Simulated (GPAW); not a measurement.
Entries from a set of simulations; values are calculated unless marked as measured.

### Ti2CO2 MXene monolayer: work function by functional and basis

The cell holds 5 atoms: 2 O, 2 Ti and 1 C. Its edges and angles: a = 3.011 Å, b = 3.011 Å, c = 20.465 Å, α = 90.0°, β = 90.0°, γ = 120.0°. Vacuum lies along c.

```xyz
5
Lattice="3.0112 0.0000 0.0000 -1.5056 2.6078 0.0000 0.0000 0.0000 20.4649" Properties=species:S:1:pos:R:3
O     0.0000    1.7385    8.0000
Ti    1.5056    0.8693    8.9209
C     0.0000    0.0000   10.2325
Ti    0.0000    1.7385   11.5440
O     1.5056    0.8693   12.4649
```

* method: GPAW, PAW setups; slab in vacuum (and 2 further levels or steps)
* program: GPAW 26.7.0
* settings of one run: mode pw, cutoff 500 eV, PBE, k mesh (12, 12), fermi-dirac smearing, smearing width 0.05 eV, nbands 160, dipole on, probe 5.8 Å, vac 8 Å
* cost: 10 runs, 20 min in all on 1 thread of Intel Xeon Platinum 8488C (Sapphire Rapids), shared host (the runs of this entry)
* notes: This run has no spin polarisation, although Ti can carry a moment. The runs had no spin polarisation, so a magnetic state, which thin layers of d-metal atoms can have, wasn’t tested. The layer’s cell and atoms come from the relaxation; spin-orbit coupling and temperature are left out.
* work function, both faces: 5.74 eV
* dipole along the normal: 1.2e-4 e Å

With plane waves and PBE the work function is 5.74 eV on the upper face and 5.74 eV on the lower. Over the sound runs of the table the upper face's work function spans 5.584 (RPBE) to 6.297 eV (vdW-DF2).

[Logs are printed without paths, hosts, clocks, repeated set-up lines and the standing remarks that a program may print on its own settings, such as how far it seeks lower states.]

[Hosts, paths, dates, database ids (printed as entryN), source tags and the programs' standing remarks are cut or masked in the printed files.]
